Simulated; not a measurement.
**Simulated STM of Co monolayer on Al(111), started ferromagnetic**

Aim: Tersoff-Hamann images and vacuum spectra of Co monolayer on Al(111), started ferromagnetic.

Program: an electronic-structure code. Level of theory: plane-wave DFT, PBE, built-in PAW, in the first sound run; inputs show where later runs differ. Results are calculated unless marked as measured.

Report form: the programs' logs are mostly left out.

**1. Set-up**

The cell holds 10 atoms: 8 Al and 2 Co. Cell: a = 5.728 Å, b = 2.864 Å, c = 26.353 Å, α = 90.0°, β = 90.0°, γ = 60.0°. Vacuum lies along c.

**2. Relaxing the slab**

The structure is relaxed first, because levels and dipoles at a surface follow the positions of the outer atoms.

File input.yaml:

```yaml
crystal:
  lattice:
    - [5.7275649276, 0.0, 0.0]
    - [1.4318912319, 2.4801083646, 0.0]
    - [0.0, 0.0, 26.3530743609]
  atoms:
    - { symbol: Al, position: [0.33333333, 0.66666667, 0.3225430128] }
    - { symbol: Al, position: [0.83333333, 0.66666667, 0.3225430128] }
    - { symbol: Al, position: [0.0, 0.0, 0.4112715064] }
    - { symbol: Al, position: [0.5, 0.0, 0.4112715064] }
    - { symbol: Al, position: [0.16666667, 0.33333333, 0.5] }
    - { symbol: Al, position: [0.66666667, 0.33333333, 0.5] }
    - { symbol: Al, position: [0.33333333, 0.66666667, 0.5887284936] }
    - { symbol: Al, position: [0.83333333, 0.66666667, 0.5887284936] }
    - { symbol: Co, position: [0.0, 0.0, 0.6774569872], spin: 3.0 }
    - { symbol: Co, position: [0.5, 0.0, 0.6774569872], spin: 3.0 }
magnetization:
  spin_polarized: true
kpoints:
  mp_grid: { grid: [6, 11, 1] }
hamiltonian:
  xc: pbe
scf:
  occupations: { method: fermi_dirac, width: 0.1 }
  convergence: { dr2_threshold: 1.0e-08 }
efield:
  axis: 3
  dipole_correction: true
  ramp_position: 0.97
  ramp_width: 0.06
relax:
  f_tol: 0.015
  max_steps: 90
  constraints: [{ sites: [0, 1, 2, 3] }]
output:
  write_potential: true
  write_density: true
  volumetric_format: npy
```

Command:

```
$ dft run input.yaml --threads 2 --pin off --max-ram 3072MiB --backend cpu --events-out ev --progress --plain --runs-dir out
```

The job ended after 13 min (2 threads of Arm Neoverse N1, shared host; peak memory 1.1 GiB).

Relaxation path:

```
step  energy less that of the first step (eV)  largest force component (eV/Å)
   1                                   0.0000                          1.1691
   2                                  -0.6594                          0.9550
   3                                  -0.9452                          0.2718
   4                                  -1.0074                          0.0680
   5                                  -1.0141                          0.0370
   6                                  -1.0145                          0.0032
```

The atoms that moved most (Å):

```
atom     dx     dy      dz  length
Co10  0.006  0.000  -0.638   0.638
 Co9  0.006  0.000  -0.638   0.638
 Al6  0.002  0.002  -0.046   0.046
 Al5  0.002  0.002  -0.046   0.046
 Al8  0.005  0.001  -0.045   0.045
 Al7  0.005  0.001  -0.045   0.045
```

Numbers from this step:

```yaml
energy_at_zero_smearing: -14549.6349 eV
total_moment: 2.322 μB
work_function_upper_face: 4.553 eV
work_function_lower_face: 3.995 eV
dipole_along_the_normal: -0.04383 e·Å
step_between_the_vacuum_levels: 0.5583 eV
```

Site moment by atom:

```
atom  site moment (μB)
 Al1              0.01
 Al2              0.01
 Al3              0.00
 Al4              0.00
 Al5              0.00
 Al6              0.00
 Al7             -0.03
 Al8             -0.03
 Co9              1.24
Co10              1.24
```

The relaxation took 6 steps and lowered the energy by 1.0 eV; the largest force on the free atoms ends at 0.0032 eV/Å.

The work function of the upper face is 4.55 eV.

**3. Band densities for the images**

This step: plane-wave DFT, PBE, built-in PAW; Tersoff-Hamann images.

In the Tersoff-Hamann model the current follows the density of the states between the Fermi level and the bias, at the tip's place. That density is a faint tail, so the mesh is dense, empty bands are added and converged tightly, and narrow windows give the spectrum.

File input.yaml:

```yaml
crystal:
  lattice:
    - [5.7275649276, 0.0, 0.0]
    - [1.4318912319, 2.4801083646, 0.0]
    - [0.0, 0.0, 26.3530743609]
  atoms:
    - { symbol: Al, position: [0.33333333, 0.66666667, 0.3225430128] }
    - { symbol: Al, position: [0.83333333, 0.66666667, 0.3225430128] }
    - { symbol: Al, position: [0.0, 0.0, 0.4112715064] }
    - { symbol: Al, position: [0.5, 0.0, 0.4112715064] }
    - { symbol: Al, position: [0.1668529346, 0.3342489071, 0.4982675343] }
    - { symbol: Al, position: [0.6668529346, 0.3342489071, 0.4982675343] }
    - { symbol: Al, position: [0.3341473211, 0.6670969423, 0.5870317834] }
    - { symbol: Al, position: [0.8341473211, 0.6670969423, 0.5870317834] }
    - { symbol: Co, position: [0.0009718135, 0.0001958248, 0.6532648246], spin: 3.0 }
    - { symbol: Co, position: [0.5009718135, 0.0001958248, 0.6532648246], spin: 3.0 }
magnetization:
  spin_polarized: true
kpoints:
  mp_grid: { grid: [12, 24, 1] }
hamiltonian:
  xc: pbe
scf:
  occupations: { method: fermi_dirac, width: 0.05 }
  convergence: { dr2_threshold: 1.0e-09 }
  n_extra_bands: 22
efield:
  axis: 3
  dipole_correction: true
  ramp_position: 0.97
  ramp_width: 0.06
output:
  band_densities:
    - { e_range: [-0.05, 0] }
    - { e_range: [-0.4, 0] }
    - { e_range: [-1.2, 0] }
    - { e_range: [0, 0.05] }
    - { e_range: [0, 0.4] }
    - { e_range: [0, 1.2] }
    - { e_range: [-2.0, -1.8] }
    - { e_range: [-1.8, -1.6] }
    - { e_range: [-1.6, -1.4] }
    - { e_range: [-1.4, -1.2] }
    - { e_range: [-1.2, -1.0] }
    - { e_range: [-1.0, -0.8] }
    - { e_range: [-0.8, -0.6] }
    - { e_range: [-0.6, -0.4] }
    - { e_range: [-0.4, -0.2] }
    - { e_range: [-0.2, 0.0] }
    - { e_range: [0.0, 0.2] }
    - { e_range: [0.2, 0.4] }
    - { e_range: [0.4, 0.6] }
    - { e_range: [0.6, 0.8] }
    - { e_range: [0.8, 1.0] }
    - { e_range: [1.0, 1.2] }
    - { e_range: [1.2, 1.4] }
    - { e_range: [1.4, 1.6] }
    - { e_range: [1.6, 1.8] }
    - { e_range: [1.8, 2.0] }
  band_residual_tolerance: 0.0001
  dos: { projected: true, e_range: [-5, 4] }
  write_potential: true
  write_density: true
  volumetric_format: npy
```

The job ended after 15 min (2 threads; peak memory 2.6 GiB; 31 min of CPU time).

Numbers from this step:

- energy at zero smearing: -14549.6390 eV
- total moment: 2.300 μB
- work function, upper face: 4.538 eV
- work function, lower face: 3.973 eV
- dipole along the normal: -0.04437 e·Å
- decay constant at -0.05 V: 1.100 Å⁻¹
- decay constant at -0.4 V: 1.137 Å⁻¹
- decay constant at -1.2 V: 1.186 Å⁻¹
- decay constant at +0.05 V: 1.167 Å⁻¹
- decay constant at +0.4 V: 1.106 Å⁻¹
- decay constant at +1.2 V: 1.005 Å⁻¹
- step between the vacuum levels: 0.5652 eV

Tip height over the top atom over a1 and a2. Constant current at the density 5.339e-05 e/Å^3, sample bias +0.05 V, tip polarisation 0.4 along the up spin.

Ten even steps from '0' (2.461 Å) to '9' (2.543 Å):
```
99853224689985322468
99863113589986311358
89863112478986311247
78763101357876310135
67753100246775310024
56653100135665310013
45553100024555310002
34543100013454310001
23443210012344321001
23333211112333321111
23333322222333332222
33333333333333333333
43333344444333334444
54333345555433334555
65433346676543334667
76533346787653334678
87543346888754334688
98643346899864334689
99753246899975324689
99753235799975323579
```
Columns: a1 from 0 to 0.95; rows upwards: a2 from 0 to 0.95.

Tip height over the top atom over a1 and a2. Constant current at the density 4.482e-04 e/Å^3, sample bias +0.4 V.

Ten even steps from '_' (2.44 Å) to '@' (2.58 Å):
```
@@@@##++--..::==**%%@@@@##++--..::==**%%
@@@@%%++--....--++%%@@@@%%++--....--++%%
%%%%##**--....::==##%%%%##**--....::==##
##%%##++--..__..--++##%%##++--..__..--++
**##**++--..____::==**##**++--..____::==
++****++--..____..--++****++--..____..--
--==++==--..______::--==++==--..______::
::--==--::..______..::--==--::..______..
::::----::....____..::::----::....____..
..::::::::............::::::::..........
::........::::::::::::........::::::::::
::::......::::------::::......::::------
--::......::--======--::......::--======
++--::....::--++++++++--::....::--++++++
**==--....::--++**##**==--....::--++**##
##**==::..::==**##%%##**==::..::==**##%%
%%##++--..::--**##%%%%##++--..::--**##%%
@@%%**--::::--**%%@@@@%%**--::::--**%%@@
@@%%**==::::--++##@@@@%%**==::::--++##@@
@@@@##++::..::++##@@@@@@##++::..::++##@@
```
Columns: a1 from 0 to 0.95; rows upwards: a2 from 0 to 0.95.

Tip height over the top atom over a1 and a2. Constant current at the density 1.585e-05 e/Å^3, sample bias -0.05 V.

Values in Å, 12 rows by 16 columns, each cell a mean:
```
2.59 2.58 2.54 2.49 2.45 2.47 2.52 2.57 2.59 2.58 2.54 2.49 2.45 2.47 2.52 2.57
2.58 2.57 2.55 2.50 2.45 2.45 2.49 2.54 2.58 2.57 2.55 2.50 2.45 2.45 2.49 2.54
2.55 2.55 2.54 2.50 2.45 2.44 2.47 2.51 2.55 2.55 2.54 2.50 2.45 2.44 2.47 2.51
2.51 2.52 2.51 2.49 2.45 2.43 2.44 2.47 2.51 2.52 2.51 2.49 2.45 2.43 2.44 2.47
2.47 2.49 2.49 2.47 2.45 2.44 2.44 2.45 2.47 2.49 2.49 2.47 2.45 2.44 2.44 2.45
2.45 2.46 2.46 2.46 2.45 2.45 2.45 2.45 2.45 2.46 2.46 2.46 2.45 2.45 2.45 2.45
2.46 2.45 2.44 2.44 2.46 2.47 2.48 2.47 2.46 2.45 2.44 2.44 2.46 2.47 2.48 2.47
2.49 2.46 2.44 2.44 2.46 2.49 2.51 2.51 2.49 2.46 2.44 2.44 2.46 2.49 2.51 2.51
2.52 2.49 2.45 2.44 2.46 2.50 2.53 2.54 2.52 2.49 2.45 2.44 2.46 2.50 2.53 2.54
2.56 2.52 2.48 2.45 2.46 2.51 2.55 2.57 2.56 2.52 2.48 2.45 2.46 2.51 2.55 2.57
2.58 2.55 2.50 2.46 2.46 2.50 2.55 2.58 2.58 2.55 2.50 2.46 2.46 2.50 2.55 2.58
2.60 2.57 2.53 2.48 2.46 2.49 2.54 2.58 2.60 2.57 2.53 2.48 2.46 2.49 2.54 2.58
```
Columns: a1 from 0 to 0.95; rows upwards: a2 from 0 to 0.95.

Tip height over the top atom over a1 and a2. Constant current at the density 4.209e-07 e/Å^3, sample bias -0.05 V, tip polarisation 0.4 along the up spin.

Values in Å, 12 rows by 16 columns, each cell a mean:
```
4.008 4.007 4.004 4.000 3.997 3.998 4.002 4.006 4.008 4.007 4.004 4.000 3.997 3.998 4.002 4.006
4.007 4.007 4.004 4.000 3.997 3.997 4.000 4.004 4.007 4.007 4.004 4.000 3.997 3.997 4.000 4.004
4.004 4.005 4.003 4.000 3.997 3.996 3.998 4.001 4.004 4.005 4.003 4.000 3.997 3.996 3.998 4.001
4.001 4.002 4.002 3.999 3.997 3.995 3.996 3.998 4.001 4.002 4.002 3.999 3.997 3.995 3.996 3.998
3.998 3.999 3.999 3.998 3.997 3.996 3.996 3.997 3.998 3.999 3.999 3.998 3.997 3.996 3.996 3.997
3.997 3.997 3.997 3.997 3.997 3.997 3.997 3.997 3.997 3.997 3.997 3.997 3.997 3.997 3.997 3.997
3.997 3.996 3.995 3.995 3.997 3.998 3.999 3.998 3.997 3.996 3.995 3.995 3.997 3.998 3.999 3.998
4.000 3.997 3.995 3.995 3.997 4.000 4.001 4.001 4.000 3.997 3.995 3.995 3.997 4.000 4.001 4.001
4.002 3.999 3.996 3.995 3.997 4.000 4.003 4.004 4.002 3.999 3.996 3.995 3.997 4.000 4.003 4.004
4.005 4.002 3.998 3.996 3.997 4.001 4.004 4.006 4.005 4.002 3.998 3.996 3.997 4.001 4.004 4.006
4.008 4.005 4.001 3.997 3.997 4.001 4.005 4.007 4.008 4.005 4.001 3.997 3.997 4.001 4.005 4.007
4.009 4.006 4.003 3.999 3.997 4.000 4.004 4.007 4.009 4.006 4.003 3.999 3.997 4.000 4.004 4.007
```
Columns: a1 from 0 to 0.95; rows upwards: a2 from 0 to 0.95.

Density over a1 and a2. Constant height 4 Å over the top atom, sample bias -0.05 V.

Ten even steps from '_' (5.92 × 1e-7 e/Å³) to '@' (6.25 × 1e-7 e/Å³):
```
@@@@##++::....--**%%@@@@##++::....--**%%
@@@@##++--....--++##@@@@##++--....--++##
%%%%##++--..__::==**%%%%##++--..__::==**
######++--..__..--++######++--..__..--++
++****++--..____::==++****++--..____::==
==++++==--..____..--==++++==--..____..--
--====--::..______::--====--::..______::
::------::..______..::------::..______..
..::::::::....____....::::::::....____..
........................................
......__....::::::::......__....::::::::
::..______..::------::..______..::------
--::..____..::--====--::..____..::--====
==--..____..--==++++==--..____..--==++++
++==::____..--++****++==::____..--++****
##++--..__..--++######++--..__..--++####
%%**==::....--++##%%%%**==::....--++##%%
@@##++--....--++##@@@@##++--....--++##@@
@@%%**--::..::++##@@@@%%**--::..::++##@@
@@@@##==::..::==##@@@@@@##==::..::==##@@
```
Columns: a1 from 0 to 0.95; rows upwards: a2 from 0 to 0.95.

Table of local density of states 4 A over the top atom by energy, zero at the Fermi level; values in e/(Å³ eV):

| energy (eV) | mean over the cell | over the first top atom | over the second top atom | over Co (atom 9) | over Al (atom 7) |
| --- | --- | --- | --- | --- | --- |
| -1.90 | 5.0e-6 | 5.0e-6 | 5.0e-6 | 5.0e-6 | 5.0e-6 |
| -1.70 | 1.8e-5 | 1.8e-5 | 1.8e-5 | 1.8e-5 | 1.9e-5 |
| -1.50 | 2.5e-5 | 2.5e-5 | 2.5e-5 | 2.5e-5 | 2.6e-5 |
| -1.30 | 2.5e-5 | 2.4e-5 | 2.4e-5 | 2.4e-5 | 2.5e-5 |
| -1.10 | 1.5e-5 | 1.4e-5 | 1.4e-5 | 1.4e-5 | 1.5e-5 |
| -0.90 | 1.7e-5 | 1.6e-5 | 1.6e-5 | 1.6e-5 | 1.7e-5 |
| -0.70 | 4.4e-5 | 4.4e-5 | 4.4e-5 | 4.4e-5 | 4.4e-5 |
| -0.50 | 4.3e-5 | 4.2e-5 | 4.2e-5 | 4.2e-5 | 4.4e-5 |
| -0.30 | 6.4e-5 | 6.2e-5 | 6.2e-5 | 6.2e-5 | 6.5e-5 |
| -0.10 | 1.1e-5 | 1.1e-5 | 1.1e-5 | 1.1e-5 | 1.1e-5 |
| -0.03 | 1.2e-5 | 1.2e-5 | 1.2e-5 | 1.2e-5 | 1.2e-5 |
| 0.03 | 3.5e-5 | 3.5e-5 | 3.5e-5 | 3.5e-5 | 3.5e-5 |
| 0.10 | 3.3e-5 | 3.4e-5 | 3.4e-5 | 3.4e-5 | 3.3e-5 |
| 0.30 | 5.3e-5 | 5.5e-5 | 5.5e-5 | 5.5e-5 | 5.3e-5 |
| 0.50 | 1.2e-4 | 1.2e-4 | 1.2e-4 | 1.2e-4 | 1.1e-4 |
| 0.70 | 1.1e-4 | 1.1e-4 | 1.1e-4 | 1.1e-4 | 1.1e-4 |
| 0.90 | 1.5e-4 | 1.5e-4 | 1.5e-4 | 1.5e-4 | 1.5e-4 |
| 1.10 | 1.2e-4 | 1.2e-4 | 1.2e-4 | 1.2e-4 | 1.2e-4 |
| 1.30 | 1.8e-4 | 1.9e-4 | 1.9e-4 | 1.9e-4 | 1.8e-4 |
| 1.50 | 2.0e-4 | 2.0e-4 | 2.0e-4 | 2.0e-4 | 1.9e-4 |
| 1.70 | 2.2e-4 | 2.2e-4 | 2.2e-4 | 2.2e-4 | 2.2e-4 |
| 1.90 | 9.3e-5 | 9.5e-5 | 9.5e-5 | 9.5e-5 | 9.1e-5 |

Table of spin polarisation of the vacuum states at 4 A by energy, zero at the Fermi level:

| energy (eV) | mean over the cell | over the first top atom | over the second top atom | over Co (atom 9) | over Al (atom 7) |
| --- | --- | --- | --- | --- | --- |
| -1.90 | -0.121 | -0.0921 | -0.0921 | -0.0921 | -0.129 |
| -1.70 | 0.629 | 0.626 | 0.626 | 0.626 | 0.632 |
| -1.50 | 0.493 | 0.500 | 0.500 | 0.500 | 0.488 |
| -1.30 | 0.601 | 0.615 | 0.615 | 0.615 | 0.595 |
| -1.10 | 0.00800 | 0.0332 | 0.0332 | 0.0332 | 0.00276 |
| -0.90 | -0.160 | -0.128 | -0.128 | -0.128 | -0.160 |
| -0.70 | -0.170 | -0.139 | -0.139 | -0.139 | -0.182 |
| -0.50 | -0.257 | -0.222 | -0.222 | -0.222 | -0.285 |
| -0.30 | -0.581 | -0.563 | -0.563 | -0.563 | -0.597 |
| -0.10 | 0.196 | 0.201 | 0.201 | 0.201 | 0.194 |
| -0.03 | -0.758 | -0.781 | -0.781 | -0.781 | -0.744 |
| 0.03 | -0.275 | -0.256 | -0.256 | -0.256 | -0.282 |
| 0.10 | -0.0478 | -0.0408 | -0.0408 | -0.0408 | -0.0480 |
| 0.30 | 0.275 | 0.262 | 0.262 | 0.262 | 0.284 |
| 0.50 | -0.133 | -0.140 | -0.140 | -0.140 | -0.130 |
| 0.70 | 0.370 | 0.361 | 0.361 | 0.361 | 0.376 |
| 0.90 | -0.0723 | -0.0717 | -0.0717 | -0.0717 | -0.0714 |
| 1.10 | -0.546 | -0.546 | -0.546 | -0.546 | -0.545 |
| 1.30 | 0.0507 | 0.0517 | 0.0517 | 0.0517 | 0.0513 |
| 1.50 | -0.0285 | -0.0330 | -0.0330 | -0.0330 | -0.0250 |
| 1.70 | -0.341 | -0.339 | -0.339 | -0.339 | -0.340 |
| 1.90 | 0.265 | 0.263 | 0.263 | 0.263 | 0.266 |

States from -0.05 to 0 eV. Table of planar mean of the window's density by height over the top atom:

```
height over the top atom (Å)  planar mean of the window's density (e/Å³)
                        1.50                                      1.4e-4
                        1.75                                      8.2e-5
                        2.00                                      4.7e-5
                        2.25                                      2.7e-5
                        2.50                                      1.6e-5
                        2.75                                      9.2e-6
                        3.00                                      5.4e-6
                        3.25                                      3.1e-6
                        3.50                                      1.8e-6
                        3.75                                      1.0e-6
                        4.00                                      6.0e-7
                        4.25                                      3.5e-7
                        4.50                                      2.0e-7
                        4.75                                      1.1e-7
                        5.00                                      6.6e-8
                        5.25                                      3.8e-8
                        5.50                                      2.2e-8
                        5.75                                      1.2e-8
                        6.00                                      7.1e-9
                        6.25                                      4.1e-9
                        6.50                                      2.3e-9
                        6.75                                      1.3e-9
                        7.00                                     7.8e-10
                        7.25                                     4.5e-10
```

Projected DOS per atom over height of the atomic layer and energy from the Fermi level. Layers: Al2 Al2 Al2 Al2 Co2 from below.

Ten even steps from '0' (0.11 states/eV) to '9' (3.92 states/eV), each cell a mean:
```
00000
11000
11000
00000
00000
10001
10001
00002
10002
10003
00007
00008
00009
00009
00004
00004
00002
00001
00000
00000
00000
00000
```
Columns: height of the atomic layer (Å) from 8.5 to 17.2 (not evenly spaced); rows upwards: energy from the Fermi level (eV) from -4.97 to 3.92.

Spin density in the ca plane at fractional y = 0.000, with atoms of Al and Co within 0.2 Å of it.

Ten even steps from '0' (0.0 e/Å³) to '9' (3.3 e/Å³), each cell a mean:
```
00000000000000000000000035100000000000000000
00000000000000000000000000000000000000000000
00000000000000000000000000000000000000000000
00000000000000000000000000000000000000000000
00000000000000000000000000000000000000000000
00000000000000000000000000000000000000000000
00000000000000000000000046100000000000000000
00000000000000000000000169100000000000000000
00000000000000000000000012000000000000000000
00000000000000000000000000000000000000000000
00000000000000000000000000000000000000000000
00000000000000000000000000000000000000000000
00000000000000000000000000000000000000000000
00000000000000000000000012000000000000000000
00000000000000000000000179200000000000000000
```
Columns run along c (16.0 Å, from fractional 0.32 to 0.92 of the cell), rows up along a (5.7 Å). Atoms in or near the plane, at fractional coordinates: Al at (0.41, 0.00), Al at (0.41, 0.50), Co at (0.65, 0.00), Co at (0.65, 0.50).

Band density in the ca plane at fractional y = 0.000, with atoms of Al and Co within 0.2 Å of it.

Ten steps, logarithmic in the rise over the least value, from '0' (0.00 × 1e-2 Å⁻³) to '9' (7.91 × 1e-2 Å⁻³), each cell a mean:
```
11112210011111111100013578631000000000000000
11112211111122111110001234210000000000000000
11111111111222111110001111100000000000000000
11111111112222111110000000000000000000000000
11111111111222111110001111100000000000000000
11112211111122111110011244310000000000000000
11112210011111111100013588631000000000000000
11112210011111111100013699731000000000000000
11112211111111111110012356421000000000000000
11111211111222111110001122110000000000000000
11111111111222111110000001000000000000000000
11111111111222111110000011000000000000000000
11111211111222111110001122110000000000000000
11112211111111111110012356421000000000000000
11112210011111111100013699741000000000000000
```
Columns run along c (16.0 Å, from fractional 0.32 to 0.92 of the cell), rows up along a (5.7 Å). Atoms in or near the plane, at fractional coordinates: Al at (0.41, 0.00), Al at (0.41, 0.50), Co at (0.65, 0.00), Co at (0.65, 0.50).

[end of part 1 of 2]

[Logs are printed without paths, hosts, clocks, repeated set-up lines and the standing remarks that a program may print on its own settings, such as how far it seeks lower states.]

[Hosts, paths, dates, database ids (printed as entryN), source tags and the programs' standing remarks are cut or masked in the printed files.]
